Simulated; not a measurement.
Entries from a set of simulations; values are calculated unless marked as measured.

```
! title: Simulated STM of Rh(111)-(2x2)-Cl, top site
! method: plane-wave DFT, r2SCAN, built-in PAW; Tersoff-Hamann images (and 1 further level or step)
! program: unnamed code
! settings of one run: cutoff 500 eV, 12×12×1 k-mesh, Fermi-Dirac occupations, smearing width 0.05 eV, surface Rh(111)-(2x2)-Cl, top site, biases (-0.05, -0.4, -1.2, 0.05, 0.4, 1.2) V, heights (3, 4.5) Å, PAW set soft 2
! cost: 4 runs, 6.5 min in all on 8 threads of Arm Neoverse V2, shared host (the runs of this entry)
! notes: This run has no spin polarisation although its electron count is odd. The program’s warnings: xc potential rough in thin density. Windows of 0.1 eV or less hold few states of the mesh, so their images are sensitive to sampling. The in-plane cell was held at the value typed in, not relaxed. Spin-orbit coupling is left out, which matters for the bands of elements this heavy.
! work function: 6.26 eV
! filled states, sample bias -0.05 V, setpoint the mean density at 3 Å: corrugation 1.5 Å, highest over Cl
! filled states, sample bias -0.05 V, setpoint the mean density at 4.5 Å: corrugation 0.83 Å, highest over Cl
! filled states, sample bias -0.4 V, setpoint the mean density at 3 Å: corrugation 1.0 Å, highest over Cl
! filled states, sample bias -0.4 V, setpoint the mean density at 4.5 Å: corrugation 0.53 Å, highest over Cl
! filled states, sample bias -1.2 V, setpoint the mean density at 3 Å: corrugation 0.73 Å, highest over Cl
! filled states, sample bias -1.2 V, setpoint the mean density at 4.5 Å: corrugation 0.37 Å, highest over Cl
! empty states, sample bias +0.05 V, setpoint the mean density at 3 Å: corrugation 1.0 Å, highest over Cl
! empty states, sample bias +0.05 V, setpoint the mean density at 4.5 Å: corrugation 0.52 Å, highest over Cl
! empty states, sample bias +0.4 V, setpoint the mean density at 3 Å: corrugation 1.1 Å, highest over Cl
! empty states, sample bias +0.4 V, setpoint the mean density at 4.5 Å: corrugation 0.58 Å, highest over Cl
! empty states, sample bias +1.2 V, setpoint the mean density at 3 Å: corrugation 1.6 Å, highest over Cl
! empty states, sample bias +1.2 V, setpoint the mean density at 4.5 Å: corrugation 0.80 Å, highest over Cl
CELL_PARAMETERS angstrom
5.37401 0.00000 0.00000
2.68701 4.65403 0.00000
0.00000 0.00000 26.07011
ATOMIC_POSITIONS crystal
Rh 0.00000 0.00000 0.32604
Rh 0.00000 0.50000 0.32604
Rh 0.50000 0.00000 0.32604
Rh 0.50000 0.50000 0.32604
Rh 0.16667 0.16667 0.41020
Rh 0.16667 0.66667 0.41020
Rh 0.66667 0.16667 0.41020
Rh 0.66667 0.66667 0.41020
Rh 0.33333 0.33333 0.49253
Rh 0.33274 0.83363 0.49322
Rh 0.83363 0.33274 0.49322
Rh 0.83363 0.83363 0.49322
Rh 0.00000 0.00000 0.57674
Rh 0.99954 0.50023 0.57557
Rh 0.50023 0.99954 0.57557
Rh 0.50023 0.50023 0.57557
Cl 0.00000 0.00000 0.66342
```

[Logs are printed without paths, hosts, clocks, repeated set-up lines and the standing remarks that a program may print on its own settings, such as how far it seeks lower states.]

[Hosts, paths, dates, database ids (printed as entryN), source tags and the programs' standing remarks are cut or masked in the printed files.]
